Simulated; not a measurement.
### BePd3C (built on the sites of a database entry of CaPd3C): from the cell to its phonons

It takes space group Pm-3m (No. 221, cubic). Conventional cell: a = 4.016 Å, b = 4.016 Å, c = 4.016 Å, α = 90.00°, β = 90.00°, γ = 90.00°. Nearest to Be lie 12 Pd at 2.84 Å. Pd has 2 C at 2.01 Å and 4 Be at 2.84 Å and 8 Pd at 2.84 Å nearest. Nearest to C lie 6 Pd at 2.01 Å. Farther neighbours are not listed.

```xyz
5
Lattice="4.0157 0.0000 0.0000 0.0000 4.0157 0.0000 0.0000 0.0000 4.0157" Properties=species:S:1:pos:R:3 pbc="T T T"
Be    0.0000    0.0000    0.0000
Pd    0.0000    2.0078    2.0078
Pd    2.0078    2.0078    0.0000
Pd    2.0078    0.0000    2.0078
C     2.0078    2.0078    2.0078
```

```
method                                                  : DFT PBEsol, scalar-relativistic, plane waves, PAW
program                                                 : unnamed code
settings of one run                                     : cutoff 420 eV, 12×12×12 k-mesh, 4×4×4 q-mesh, Methfessel-Paxton occupations, smearing width 0.2 eV, PAW set soft 2
cost                                                    : 2 runs, 62 min in all on 4 threads of Arm Neoverse V1, shared host (the runs of this entry)
notes                                                   : The structure was built from a prototype and need not be the compound’s stable phase. The program’s warnings: eigensolver not converged and vibrations at or below zero. With no gap, or one that is small against the smearing, the frequencies hang on the k mesh and the smearing, most of all near Kohn anomalies. A phonon run warned that its eigensolver left some bands unconverged in a pass. The starting cell was built on a prototype and not taken from a measurement, so the phase need not exist. These are harmonic frequencies at zero temperature: anharmonic shifts, linewidths and thermal expansion are left out.
space group (within 0.01 Å)                             : Pm-3m
volume per atom                                         : 13.0 Å³
electronic character                                    : no gap on this mesh
highest optical mode at the zone centre (no LO-TO term) : 492 cm⁻¹
lowest optical zone-centre mode                         : -108 cm⁻¹
lowest mode on the q mesh (acoustic modes at Γ apart)   : -128 cm⁻¹
highest frequency on the path or at a solved wavevector : 710 cm⁻¹
imaginary modes on the 4×4×4 q mesh                     : yes
```

Modes are clearly imaginary (beyond 10i cm⁻¹) at 10 of the 10 irreducible wavevectors, most at q = (0, 0, -0.5) (127.9i cm⁻¹), so this structure is not a minimum of the energy. The optical modes at Γ span -108 to 492 cm⁻¹ (negative means imaginary).

[Logs are printed without paths, hosts, clocks, repeated set-up lines and the standing remarks that a program may print on its own settings, such as how far it seeks lower states.]

[Hosts, paths, dates, database ids (printed as entryN), source tags and the programs' standing remarks are cut or masked in the printed files.]
